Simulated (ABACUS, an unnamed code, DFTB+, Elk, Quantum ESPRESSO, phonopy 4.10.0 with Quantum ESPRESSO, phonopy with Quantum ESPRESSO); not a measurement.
## Ba3Be (Pm-3m): zone-centre modes from displaced atoms: force constants by phonopy, Quantum ESPRESSO PBEsol

phonopy 4.10.0 with Quantum ESPRESSO 7.5; DFT PBEsol, plane waves, GBRV ultrasoft pseudopotentials.

The structure was built from a prototype and need not be the compound's stable phase.

The structure is cubic, space group Pm-3m (No. 221). The conventional cell has a = 5.740 Å, b = 5.740 Å, c = 5.740 Å, α = 90.00°, β = 90.00°, γ = 90.00°. Nearest to Be lie 12 Ba at 4.06 Å. Nearest to Ba lie 8 Ba at 4.06 Å and 4 Be at 4.06 Å. Farther neighbours are not listed.

Numbers from this step:

| Property | Result |
| --- | --- |
| highest optical zone-centre mode (no LO-TO term) | 93.66 cm⁻¹ |
| lowest optical zone-centre mode | -94.89 cm⁻¹ |

No LO-TO term; unit eigenvectors of the mass-weighted matrix. The modes at Γ (shares of kinetic energy by element, %) (negative means imaginary):

```
mode  frequency (cm⁻¹)  Be %  Ba %
   1             -94.9    89    11
   2             -94.9    89    11
   3             -94.9    89    11
   4              -0.7     0   100
   5              -0.7     0   100
   6              -0.7     0   100
   7               0.0     2    98
   8               0.0     2    98
   9               0.0     2    98
  10              93.7     9    91
  11              93.7     9    91
  12              93.7     9    91
```

Displacements in mode 1 (-94.9 cm⁻¹), the largest set to 1:
```
Be1  0.00  0.16  1.00
Ba2  0.00 -0.01 -0.06
Ba3  0.00  0.01 -0.06
Ba4  0.00 -0.01  0.05
```

Displacements in mode 10 (93.7 cm⁻¹), the largest set to 1:
```
Be1  0.00  0.09 -1.00
Ba2  0.00  0.03 -0.30
Ba3  0.00 -0.06 -0.30
Ba4  0.00  0.03  0.67
```

The lowest optical mode at Γ is imaginary, 95i cm⁻¹.

Q: Write an input that reproduces this.

The system, level and task follow from the heading and the kind of results. Meshes, cutoffs and thresholds can't be read from the results; these are the ones that the run used.

File phonons.py:

```python
import numpy as np
import phonopy

ph = phonopy.load('phonopy_disp.yaml', produce_fc=False, is_nac=False)
f = np.load('forces.npy')
ph.forces = f - f.mean(axis=1, keepdims=True)
ph.produce_force_constants()
ph.symmetrize_force_constants()
ph.run_qpoints([[0, 0, 0]])
print('THz', np.round(ph.qpoints.frequencies[0], 3))
ph.set_irreps([0, 0, 0], degeneracy_tolerance=0.05)
ph.show_irreps()
```

Command:

```
python phonons.py
```

The run (Quantum ESPRESSO, forces on displaced supercells, PBEsol, Ba3Be, 4 atoms, k-mesh 8×8×8, supercell 1×1×1) took 6 min on 2 threads of AMD EPYC 7R43 (Zen 3), shared host.

[Host names and launcher messages were left out of these logs when they were recorded.]

[Logs are printed without paths, hosts, clocks, repeated set-up lines and the standing remarks that a program may print on its own settings, such as how far it seeks lower states.]

[Hosts, paths, dates, database ids (printed as entryN), source tags and the programs' standing remarks are cut or masked in the printed files.]
